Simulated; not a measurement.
Entries from a set of simulations; values are calculated unless marked as measured.

### WGe2N4 monolayer in a perpendicular field

The cell holds 7 atoms: 4 N, 2 Ge and 1 W. Cell: a = 2.998 Å, b = 2.998 Å, c = 25.474 Å, α = 90.0°, β = 90.0°, γ = 120.0°. Vacuum lies along c.

```
method                                     : plane-wave DFT, PBE-D3(BJ), built-in PAW (set soft_1); PAW set soft_1 (and 1 further level or step)
program                                    : unnamed code
settings of one run                        : cutoff 420 eV, 18×18×1 k-mesh, smearing width 0.02585 eV, 1 layers, stack WGe2N4 monolayer, PAW set soft 1
cost                                       : 4 runs, 2.2 min in all on 2 threads of Intel Xeon 6975P-C (Granite Rapids), shared host (the runs of this entry)
notes                                      : The program’s warnings: xc potential rough in thin density. Semilocal functionals give gaps that are too small, and excitons are not included. Spin-orbit coupling is left out, which matters for the bands of elements this heavy. The outer anions sit over the metal atoms, one of several polytypes of such layers and not the lowest for every compound.
gap without field                          : 1.60 eV
ionisation energy, upper face              : 5.47 eV
electron affinity, upper face              : 3.87 eV
equivalent conductor thickness, atoms held : 8.31 Å
```

The induced dipole equals that of a perfect conductor 8.31 Å thick, while the outer atoms lie 7.47 Å apart; an out-of-plane ε follows only once a thickness t is chosen, by 1 − 1/ε = 8.31 Å / t. The gap stays within 0.01 eV of 1.60 eV over the fields run, up to 0.1 V/Å in size.

**Honeycomb BP monolayer in a perpendicular field**

The cell holds 2 atoms: 1 P and 1 B. Cell: a = 3.206 Å, b = 3.206 Å, c = 18.000 Å, α = 90.0°, β = 90.0°, γ = 120.0°. Vacuum lies along c.

```
P B
1.0
     3.20566    0.00000    0.00000
    -1.60283    2.77618    0.00000
     0.00000    0.00000   18.00000
P B
1 1
Direct
  0.66667 0.33333 0.50000
  0.33333 0.66667 0.50000
```

```
method                                     : plane-wave DFT, PBE-D3(BJ), built-in PAW (set soft_1); PAW set soft_1 (and 1 further level or step)
program                                    : unnamed code
settings of one run                        : cutoff 420 eV, 18×18×1 k-mesh, smearing width 0.02585 eV, 1 layers, stack honeycomb BP monolayer, PAW set soft 1
cost                                       : 4 runs, 16 s in all on 2 threads of Intel Xeon 6975P-C (Granite Rapids), shared host (the runs of this entry)
notes                                      : The program’s warnings: xc potential rough in thin density. Semilocal functionals give gaps that are too small, and excitons are not included.
gap without field                          : 0.888 eV
ionisation energy, upper face              : 5.11 eV
electron affinity, upper face              : 4.22 eV
equivalent conductor thickness, atoms held : 2.67 Å
```

The induced dipole equals that of a perfect conductor 2.67 Å thick, for a flat layer of atoms; an out-of-plane ε follows only once a thickness t is chosen, by 1 − 1/ε = 2.67 Å / t. The gap stays within 0.01 eV of 0.89 eV over the fields run, up to 0.1 V/Å in size.

[Logs are printed without paths, hosts, clocks, repeated set-up lines and the standing remarks that a program may print on its own settings, such as how far it seeks lower states.]

[Hosts, paths, dates, database ids (printed as entryN), source tags and the programs' standing remarks are cut or masked in the printed files.]

[Maps of the electrostatic potential energy from the program leave out the sawtooth potential of an applied field or a dipole correction, so their vacuum need not be flat; planar profiles and work functions include it.]
